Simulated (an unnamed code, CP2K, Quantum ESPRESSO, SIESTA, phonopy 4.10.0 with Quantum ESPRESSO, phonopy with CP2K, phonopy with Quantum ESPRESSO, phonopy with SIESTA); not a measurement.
# SiTe2 (P-6m2): modes at Γ in several programs

Is this structure of SiTe2 (P-6m2) stable at the zone centre, and do the programs agree?

Calculated with Quantum ESPRESSO 7.5; DFT LDA, plane waves, GBRV ultrasoft pseudopotentials (first level).

### Step 1. The starting structure

The cell holds 3 atoms: 1 Si and 2 Te. Cell: a = 3.680 Å, b = 3.680 Å, c = 20.000 Å, α = 90.0°, β = 90.0°, γ = 120.0°. Vacuum lies along c.

### Step 2. A probe with smearing

A cheap run with smearing and empty bands tells whether the crystal has a gap, which sets the smearing width and the k meshes later on.

This step: DFT LDA, scalar-relativistic, plane waves, PAW; PAW set soft_1 (unnamed code).

Input file input.yaml:

```yaml
crystal:
  lattice:
    - [3.68, 0.0, 0.0]
    - [-1.84, 3.18697, 0.0]
    - [0.0, 0.0, 20.0]
  atoms:
    - { symbol: Si, position: [0.333333, 0.666667, 0.5] }
    - { symbol: Te, position: [0.666667, 0.333333, 0.59] }
    - { symbol: Te, position: [0.666667, 0.333333, 0.41] }
kpoints:
  mp_grid: { grid: [6, 6, 1] }
hamiltonian:
  xc: lda
  pseudopotentials: { kind: paw, paw: { folder: soft_1 }, xc_functional: pbe }
scf:
  occupations: { method: gaussian, width: 0.1 }
output:
  forces: true
  stress: true
  eigenvalues: true
```

Launch:

```bash
> dft run input.yaml --threads 2 --pin off --max-ram 5120MiB --backend cpu --events-out ev --progress --plain --runs-dir out
```

Numbers of over 12 decimals in the logs are rounded to 6 here.

The program printed:

```text
Warning: the atoms were moved onto the symmetric positions of the space group found under crystal.symmetry.tolerance 1.0e-5 (fractional; no operation is sought that the atoms, as they stand in a round, miss by more than twice it, and no atom is moved by as much as it), and the run uses the moved positions. Before a round's move an operation carried an atom to 4.91e-6 Å from where it should land, the largest such dist [...]
Engine: dft, x86_64-unknown-linux-gnu
Pseudopotentials: kind: paw
Pseudopotential: Si, paw, valence charge 4, recommended cutoff 420 eV (normal), soft_1/Si.paw
Pseudopotential: Te, paw, valence charge 16, recommended cutoff 420 eV (normal), soft_1/Te.paw
Functional definition: SPW92
  exchange = slater_x
  correlation = pw_c
Crystal: 3 atoms, lattice volume = 234.561 Å³
Basis set: ecut = 420 eV, 4603 PW (Γ)
Bands: 22, of which v1, the nominal top of the filled ones, is band 18 counted from 1 (17 counted from 0)
[...]
E_core_change = 1.441615  (= ΣΔE_core)
  E_smearing   = -0.037717  (= −TS)
  E_closure    = -0.000000  (closes the sum)
  Σ components = -14262.067105   (vs F -14262.067105, Δ=0.00e0)
--- Forces (eV/Å), atoms counted from 1 ---
  atom   1  Si     0.00000000    -0.00000000     0.00000000
  atom   2  Te     0.00000000     0.00000000     0.11001437
  atom   3  Te     0.00000000     0.00000000    -0.11001437
  max |Σ_I F_I| component: 6.71e-17 eV/Å
--- Stress (GPa, compression-positive) ---
       -1.466519       0.000000       0.000000
        0.000000      -1.466519       0.000000
        0.000000       0.000000       0.271119
  P = ⅓ Tr σ = -0.8873 GPa (-8.873 kbar)
--- Band table (eV; the first three rows and the last of 7) ---
  k-point 0: bands = [... 14 lower, -0.6021, -0.6021, 0.6180, 0.8024, 0.8024, 2.6130, 2.6130, 3.5586]
  k-point 1: bands = [... 14 lower, -2.7154, -1.2932, -1.1786, 0.3054, 0.9954, 2.4280, 3.3037, 4.0754]
  k-point 2: bands = [... 14 lower, -4.1613, -2.1759, -1.5644, -0.4797, -0.4557, 1.8445, 3.0412, 3.6760]
  k-point 6: bands = [... 14 lower, -4.7700, -3.8191, -3.4866, -0.5930, -0.5495, 0.9599, 3.5193, 4.9963]
[key lines of the parts left out:]
SCF converged after 10 iterations
Free energy (F): -14262.067105 eV
Fermi energy:    -0.524472 eV
```

Elapsed: 2 s, on 2 threads of Intel Xeon at 2.60GHz (Ice Lake), shared host; peak memory 0.42 GiB.

Worked out from the results:

| Property | Result |
| --- | --- |
| gap on the k-mesh | 0 eV |
| area per atom | 3.909 Å² |

No gap opens on this mesh, so smearing is kept.

### Step 3. Relaxing the cell, Quantum ESPRESSO LDA

A level has its own equilibrium cell, which is sought here; levels that aren't relaxed below take the first one's cell. Plane waves with GBRV ultrasoft potentials: the basis doesn't move with the atoms and converges with the cutoff.

This step: DFT LDA, plane waves, GBRV ultrasoft pseudopotentials (Quantum ESPRESSO 7.5).

Input file relax.py:

```python
import os
import numpy as np
from ase.io import read, write
from ase.calculators.espresso import Espresso, EspressoProfile
from ase.constraints import FixSymmetry
from ase.optimize import BFGS
from ase.filters import FrechetCellFilter

def calculator(label):
    return Espresso(profile=EspressoProfile(command='mpirun -n 2 pw.x -nk 2', pseudo_dir=os.path.abspath('pseudo')), directory=label,
                    pseudopotentials={'Si': 'Si.upf', 'Te': 'Te.upf'}, kpts=(15, 15, 1),
                    input_data=dict(ecutwfc=54.0, ecutrho=324.0, occupations='smearing', smearing='fd', degauss=0.00735, conv_thr=1e-10,
                                    mixing_beta=0.7, electron_maxstep=200, tprnfor=True, tstress=True))

atoms = read('POSCAR')
atoms.set_constraint(FixSymmetry(atoms, symprec=1e-3))
atoms.calc = calculator('relax')
opt = BFGS(FrechetCellFilter(atoms, mask=[1, 1, 0, 0, 0, 1]), trajectory='relax.traj')
if not opt.run(fmax=0.002, steps=80):
    raise RuntimeError('relaxation not converged')
print('cell', atoms.cell.cellpar().round(4), 'volume per atom', round(atoms.get_volume() / len(atoms), 4))
```

Input file POSCAR:

```
Si Te
 1.0000000000000000
     3.6800000000000002    0.0000000000000000    0.0000000000000000
    -1.8400000000000001    3.1869700000000001    0.0000000000000000
     0.0000000000000000    0.0000000000000000   20.0000000000000000
 Si  Te 
   1   2
Direct
  0.3333329999999999  0.6666669999999999  0.5000000000000000
  0.6666670000000000  0.3333330000000000  0.5900000000000000
  0.6666670000000000  0.3333330000000000  0.4100000000000000
```

Launch:

```bash
> python relax.py
```

The program printed:

```text
[banners, grids, parts of the stress and lines that vanish by symmetry left out]
[clock times left out]
Step          Energy          fmax
BFGS:    0     -852.227692        0.707902
BFGS:    1     -852.241733        0.654229
BFGS:    2     -852.330222        0.462053
BFGS:    3     -852.336551        0.382767
[...]
BFGS:    7     -852.357468        0.003300
BFGS:    8     -852.357469        0.000526
cell [  3.4982   3.4982  20.      90.      90.     120.    ] volume per atom 70.6519
```

Step by step:

```tsv
step	energy less that of the first step (eV)	largest force (eV/Å)	volume (Å³)
1	0.0000	0.0974	234.56
2	-0.0140	0.1235	232.98
3	-0.1025	0.4621	212.35
4	-0.1089	0.3828	214.50
5	-0.1189	0.2347	215.31
6	-0.1282	0.0482	214.00
7	-0.1297	0.0029	212.45
8	-0.1298	0.0033	211.99
9	-0.1298	0.0005	211.96
```

```tsv
cell as run	before	after	change
a (Å)	3.680	3.498	-4.9 %
b (Å)	3.680	3.498	-4.9 %
```

The atoms that moved most (Å, along periodic axes as changes of fractional coordinates times the final cell, across vacuum about the mean position):

```tsv
atom	dx	dy	dz	length
Te2	0.000	0.000	0.090	0.090
Te3	0.000	0.000	-0.090	0.090
```

Final coordinates:

```
Si Te
1.0
     3.49818    0.00000    0.00000
    -1.74909    3.02951    0.00000
     0.00000    0.00000   20.00000
Si Te
1 2
Direct
  0.33333 0.66667 0.50000
  0.66667 0.33333 0.59452
  0.66667 0.33333 0.40548
```

Worked out from the results:

```
area per atom : 3.533 Å²
```

The cutoff is raised for this step, since the stress converges more slowly than the forces and a low one would shrink the cell.

### Step 4. Displaced cells, Quantum ESPRESSO LDA (own cell)

At the zone centre all cells move alike, so single atoms of the unit cell are moved, by 0.02 Å along the few directions that symmetry leaves unlike. In this tall cell the chosen directions point almost along c, so the in-plane shifts are only some thousandths of an Å and the in-plane and shear modes carry more noise.

Input file forces.py:

```python
import os
import numpy as np
from ase.io import read, write
from ase.calculators.espresso import Espresso, EspressoProfile
from glob import glob

def calculator(label):
    return Espresso(profile=EspressoProfile(command='mpirun -n 2 pw.x -nk 2', pseudo_dir=os.path.abspath('pseudo')), directory=label,
                    pseudopotentials={'Si': 'Si.upf', 'Te': 'Te.upf'}, kpts=(15, 15, 1),
                    input_data=dict(ecutwfc=40.0, ecutrho=240.0, occupations='smearing', smearing='fd', degauss=0.00735, conv_thr=1e-10,
                                    mixing_beta=0.7, electron_maxstep=200, tprnfor=True, tstress=False))

forces = []
for name in sorted(glob('POSCAR-*')):
    atoms = read(name, format='vasp')
    atoms.calc = calculator(name.replace('POSCAR', 'disp'))
    forces.append(atoms.get_forces())
    print(name, 'energy', round(atoms.get_potential_energy(), 6), 'eV  largest force', round(float(abs(forces[-1]).max()), 5), 'eV/A', flush=True)
np.save('forces.npy', np.array(forces))
```

Input file POSCAR:

```
Si Te
 1.0000000000000000
     3.4981813656787133    0.0000000000000000    0.0000000000000000
    -1.7490906828393566    3.0295139297231066    0.0000000000000000
     0.0000000000000000    0.0000000000000000   20.0000000000000000
 Si  Te 
   1   2
Direct
  0.3333333333333334  0.6666666666666666  0.5000000000000000
  0.6666666666666666  0.3333333333333334  0.5945157000000000
  0.6666666666666666  0.3333333333333334  0.4054843000000000
```

Input file displace.py:

```python
import phonopy
from phonopy.interface.calculator import read_crystal_structure, write_supercells_with_displacements

cell, info = read_crystal_structure('POSCAR', interface_mode='vasp')
ph = phonopy.Phonopy(cell, supercell_matrix=[1, 1, 1], primitive_matrix='P')
ph.generate_displacements(distance=0.02)
write_supercells_with_displacements('vasp', ph.supercell, ph.supercells_with_displacements)
ph.save('phonopy_disp.yaml')
print(len(ph.supercells_with_displacements), 'displaced supercells of', len(ph.supercell), 'atoms')
```

Launch:

```bash
> python displace.py
> python forces.py
```

The program printed:

```text
POSCAR-001 energy -852.356156 eV  largest force 0.06598 eV/A
POSCAR-002 energy -852.356006 eV  largest force 0.08198 eV/A
POSCAR-003 energy -852.355975 eV  largest force 0.08454 eV/A
```

The largest force components lie between 0.066 and 0.085 eV/Å. The forces are taken at 40 Ry, well under the cutoff of the relaxation, so they carry a larger basis error.

### Step 5. From forces to phonons, Quantum ESPRESSO LDA (own cell)

Forces over shifts give the constants, symmetry fills in the rest, and the drift of the forces is removed so that the acoustic modes vanish at Γ.

Input file phonons.py:

```python
import numpy as np
import phonopy

ph = phonopy.load('phonopy_disp.yaml', produce_fc=False, is_nac=False)
f = np.load('forces.npy')
ph.forces = f - f.mean(axis=1, keepdims=True)
ph.produce_force_constants()
ph.symmetrize_force_constants()
ph.run_qpoints([[0, 0, 0]])
print('THz', np.round(ph.qpoints.frequencies[0], 3))
ph.set_irreps([0, 0, 0], degeneracy_tolerance=0.05)
ph.show_irreps()
```

Launch:

```bash
> python phonons.py
```

The program printed:

```text
THz [-0.     0.     0.     1.798  1.798  3.603  4.974  4.974  5.687]

-------------------------------
  Irreducible representations
-------------------------------
q-point: [0. 0. 0.]
Point group: -6m2
Point group at q-point: -6m2

Original rotation matrices:

     1         2         3         4         5         6
 --------  --------  --------  --------  --------  --------
  1  0  0  -1  1  0   0 -1  0   1  0  0  -1  1  0   0 -1  0
  0  1  0  -1  0  0   1 -1  0   0  1  0  -1  0  0   1 -1  0
  0  0  1   0  0 -1   0  0  1   0  0 -1   0  0  1   0  0 -1

     7         8         9        10        11        12
 --------  --------  --------  --------  --------  --------
  0 -1  0   1  0  0  -1  1  0   0 -1  0   1  0  0  -1  1  0
 -1  0  0   1 -1  0   0  1  0  -1  0  0   1 -1  0   0  1  0
  0  0 -1   0  0  1   0  0 -1   0  0  1   0  0 -1   0  0  1

Transformation matrix:

 1.000 -0.000  0.000
 0.000  1.000  0.000
 0.000  0.000  1.000

Rotation matrices after transformation matrix:

     E        S3        C3        sgh       C3        S3
 --------  --------  --------  --------  --------  --------
  1  0  0  -1  1  0   0 -1  0   1  0  0  -1  1  0   0 -1  0
  0  1  0  -1  0  0   1 -1  0   0  1  0  -1  0  0   1 -1  0
  0  0  1   0  0 -1   0  0  1   0  0 -1   0  0  1   0  0 -1

    C'2       sgv       C'2       sgv       C'2       sgv
 --------  --------  --------  --------  --------  --------
  0 -1  0   1  0  0  -1  1  0   0 -1  0   1  0  0  -1  1  0
 -1  0  0   1 -1  0   0  1  0  -1  0  0   1 -1  0   0  1  0
  0  0 -1   0  0  1   0  0 -1   0  0  1   0  0 -1   0  0  1

Character table:

  1 (   0.000): Not found. Try adjusting tolerance value in IRREPS.
    ( 3,   0.0) ( 2, 180.0) ( 0,   0.0) ( 1,   0.0) ( 0,   0.0) ( 2, 180.0)
    ( 1, 180.0) ( 1,   0.0) ( 1, 180.0) ( 1,   0.0) ( 1, 180.0) ( 1,   0.0)

  4 (   1.798): E''
    ( 2,   0.0) ( 1,   0.0) ( 1, 180.0) ( 2, 180.0) ( 1, 180.0) ( 1,   0.0)
    ( 0,   0.0) ( 0,   0.0) ( 0,   0.0) ( 0,   0.0) ( 0,   0.0) ( 0,   0.0)

  6 (   3.603): A1'
    ( 1,   0.0) ( 1,   0.0) ( 1,   0.0) ( 1,   0.0) ( 1,   0.0) ( 1,   0.0)
    ( 1,   0.0) ( 1,   0.0) ( 1,   0.0) ( 1,   0.0) ( 1,   0.0) ( 1,   0.0)

  7 (   4.974): E'
    ( 2,   0.0) ( 1, 180.0) ( 1, 180.0) ( 2,   0.0) ( 1, 180.0) ( 1, 180.0)
    ( 0,   0.0) ( 0,   0.0) ( 0,   0.0) ( 0,   0.0) ( 0,   0.0) ( 0,   0.0)

  9 (   5.687): A2''
    ( 1,   0.0) ( 1, 180.0) ( 1,   0.0) ( 1, 180.0) ( 1,   0.0) ( 1, 180.0)
    ( 1, 180.0) ( 1,   0.0) ( 1, 180.0) ( 1,   0.0) ( 1, 180.0) ( 1,   0.0)
```

Worked out from the results:

```
highest optical zone-centre mode (no LO-TO term) : 189.7 cm⁻¹
lowest optical zone-centre mode                  : 59.96 cm⁻¹
```

No LO-TO term; unit eigenvectors of the mass-weighted matrix. Modes at Γ, with each element's share of the kinetic energy:

```tsv
mode	frequency (cm⁻¹)	Si %	Te %
1	0.0	10	90
2	0.0	10	90
3	0.0	10	90
4	60.0	0	100
5	60.0	0	100
6	120.2	0	100
7	165.9	90	10
8	165.9	90	10
9	189.7	90	10
```

Displacements in mode 4 (60.0 cm⁻¹), the largest set to 1:
```
Si1  0.00  0.00  0.00
Te2 -0.02 -1.00  0.00
Te3  0.02  1.00  0.00
```

Displacements in mode 7 (165.9 cm⁻¹), the largest set to 1:
```
Si1  0.00  1.00  0.00
Te2  0.00 -0.11  0.00
Te3  0.00 -0.11  0.00
```

The lowest optical mode at Γ lies at 60 cm⁻¹.

### Step 6. Atoms to rest in the given cell, CP2K LDA DZVP-MOLOPT-SR-GTH

The cell is kept, and the atoms are brought to rest at this level, so that the force constants belong to its own geometry. Gaussian orbitals (DZVP-MOLOPT-SR-GTH) carry the states and a plane-wave grid the density; both limit the forces.

This step: DFT LDA, Gaussian and plane waves, DZVP-MOLOPT-SR-GTH basis, GTH pseudopotentials (CP2K 2026.2).

Input file relax.py:

```python
import os
import numpy as np
from ase.io import read, write
from ase.units import Rydberg
from ase.calculators.cp2k import CP2K
from ase.constraints import FixSymmetry
from ase.optimize import BFGS

INP = '''&FORCE_EVAL
 &DFT
  &XC
   &XC_FUNCTIONAL PADE
   &END
  &END
  &MGRID
   REL_CUTOFF 60
  &END
  &QS
   EPS_DEFAULT 1E-12
  &END
  &KPOINTS
   SCHEME MONKHORST-PACK 15 15 1
   GAMMA_CENTERED T
  &END
  &SCF
   EPS_SCF 2E-8
   SCF_GUESS ATOMIC
   ADDED_MOS 8
   &DIAGONALIZATION
   &END
   &MIXING
    METHOD BROYDEN_MIXING
    ALPHA 0.2
    NBUFFER 10
   &END
   &SMEAR
    METHOD FERMI_DIRAC
    ELECTRONIC_TEMPERATURE 1160
   &END
  &END
 &END
&END'''

def calculator(label):
    return CP2K(command='mpirun -n 2 cp2k.psmp -s', label=label, xc=None, basis_set='DZVP-MOLOPT-SR-GTH', basis_set_file='BASIS_MOLOPT',
                potential_file='GTH_POTENTIALS', pseudo_potential='GTH-PADE', cutoff=800 * Rydberg, max_scf=200,
                stress_tensor=False, print_level='MEDIUM', inp=INP)

atoms = read('POSCAR')
atoms.set_constraint(FixSymmetry(atoms, symprec=1e-3))
atoms.calc = calculator('relax')
opt = BFGS(atoms, trajectory='relax.traj')
if not opt.run(fmax=0.002, steps=80):
    raise RuntimeError('relaxation not converged')
print('cell', atoms.cell.cellpar().round(4), 'volume per atom', round(atoms.get_volume() / len(atoms), 4))
```

POSCAR is that of step 4.

Launch:

```bash
> python relax.py
```

The program printed:

```text
[clock times left out]
Step          Energy          fmax
BFGS:    0     -554.758925        0.002353
BFGS:    1     -554.758925        0.002134
BFGS:    2     -554.758926        0.000001
cell [  3.4982   3.4982  20.      90.      90.     120.    ] volume per atom 70.6519
```

No atom moved by 0.005 Å in the relaxation.

The free energy falls by 0.0 meV an atom, and the optimiser's largest gradient ends at 1.0e-6 eV/Å.

### Step 7. Displaced cells, CP2K LDA DZVP-MOLOPT-SR-GTH

In this tall cell the chosen directions point almost along c, so the in-plane shifts are only some thousandths of an Å and the in-plane and shear modes carry more noise.

Input file forces.py:

```python
import os
import numpy as np
from ase.io import read, write
from ase.units import Rydberg
from ase.calculators.cp2k import CP2K
from glob import glob

INP = '''&FORCE_EVAL
 &DFT
  &XC
   &XC_FUNCTIONAL PADE
   &END
  &END
  &MGRID
   REL_CUTOFF 60
  &END
  &QS
   EPS_DEFAULT 1E-12
  &END
  &KPOINTS
   SCHEME MONKHORST-PACK 15 15 1
   GAMMA_CENTERED T
  &END
  &SCF
   EPS_SCF 2E-8
   SCF_GUESS ATOMIC
   ADDED_MOS 8
   &DIAGONALIZATION
   &END
   &MIXING
    METHOD BROYDEN_MIXING
    ALPHA 0.2
    NBUFFER 10
   &END
   &SMEAR
    METHOD FERMI_DIRAC
    ELECTRONIC_TEMPERATURE 1160
   &END
  &END
 &END
&END'''

def calculator(label):
    return CP2K(command='mpirun -n 2 cp2k.psmp -s', label=label, xc=None, basis_set='DZVP-MOLOPT-SR-GTH', basis_set_file='BASIS_MOLOPT',
                potential_file='GTH_POTENTIALS', pseudo_potential='GTH-PADE', cutoff=800 * Rydberg, max_scf=200,
                stress_tensor=False, print_level='MEDIUM', inp=INP)

forces = []
for name in sorted(glob('POSCAR-*')):
    atoms = read(name, format='vasp')
    atoms.calc = calculator(name.replace('POSCAR', 'disp'))
    forces.append(atoms.get_forces())
    print(name, 'energy', round(atoms.get_potential_energy(), 6), 'eV  largest force', round(float(abs(forces[-1]).max()), 5), 'eV/A', flush=True)
    atoms.calc.close()
np.save('forces.npy', np.array(forces))
```

Input file POSCAR:

```
Si Te
 1.0000000000000000
     3.4981813656787133    0.0000000000000000    0.0000000000000000
    -1.7490906828393566    3.0295139297231066    0.0000000000000000
     0.0000000000000000    0.0000000000000000   20.0000000000000000
 Si  Te 
   1   2
Direct
  0.3333333333333332  0.6666666666666666  0.5000000000000000
  0.6666666666666666  0.3333333333333333  0.5945337000000001
  0.6666666666666666  0.3333333333333333  0.4054663000000000
```

displace.py is that of step 4.

Launch:

```bash
> python displace.py
> python forces.py
```

The program printed:

```text
POSCAR-001 energy -554.758358 eV  largest force 0.05622 eV/A
POSCAR-002 energy -554.758157 eV  largest force 0.07678 eV/A
POSCAR-003 energy -554.758135 eV  largest force 0.07999 eV/A
```

Numbers from this step:

| Property | Result |
| --- | --- |
| net force left over, by displaced cell | 0, 0, 0 eV/Å |

The largest force components lie between 0.056 and 0.080 eV/Å.

(Part 1 of 2 ends here.)

[Host names and launcher messages were left out of these logs when they were recorded.]

[Logs are printed without paths, hosts, clocks, repeated set-up lines and the standing remarks that a program may print on its own settings, such as how far it seeks lower states.]

[Hosts, paths, dates, database ids (printed as entryN), source tags and the programs' standing remarks are cut or masked in the printed files.]
